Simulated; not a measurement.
Computed results, one entry a study. Some values are withheld and marked by numbers in brackets.

```
A low-energy model for TiSe2 (1T sheet): bands, U and J
1.0
     0.00000    2.50360    2.50360
     2.50360   -2.50360    0.00000
    17.15388   17.15388  -17.15388
Ti Se
1 2
Direct
  0.00000 0.00000 0.31900
  0.33333 0.66667 0.37104
  0.66667 0.33333 0.26696
# method: DFT, PBE, plane waves, PAW (and 1 further level or step)
# program: unnamed code
# settings of one run: cutoff 420 eV, 12×12×1 k-mesh, smearing width 0.08 eV, default PAW, coordination {"Ti": "octahedral"}, magnetic state non-magnetic by constraint
# cost: 3 runs, 22 min in all on 4 threads of Arm Neoverse V1, shared host (the runs of this entry)
# notes: The program’s warnings: xc potential rough in thin density. The structure was relaxed with PBE. Limits: no spin-orbit coupling. The bands cross the Fermi level under this constraint, which need not be the crystal’s state: magnetic order, correlation or a lattice distortion may open a gap.
# Ti t2g + anion p: U 4.96 eV, U′ 4.03 eV, J 0.46 eV, bare V 16.0 eV
# Ti d + anion p: [1]
# method: constrained RPA on non-magnetic PBE, 6×6×1 mesh, static; search for lower states off
```

Fill in the bracketed values.

[1] Ti d + anion p (TiSe2 (1T sheet)): U 9.45 eV, U′ 8.49 eV, J 0.47 eV, bare V 16.9 eV. With the window Ti d + anion p U becomes 9.45 eV and the bare V 16.91 eV, so U/V goes from 0.31 to 0.56.

[Paths, hosts, dates, memory and timing lines, banners, echoed tables and standing remarks are left out of the program output.]

[Logs are printed without paths, hosts, clocks, repeated set-up lines and the standing remarks that a program may print on its own settings, such as how far it seeks lower states.]

[Runs of the session that timed out or met a known fault of the program may be left out.]

[Hosts, paths, dates, database ids (printed as entryN), source tags and the programs' standing remarks are cut or masked in the printed files.]
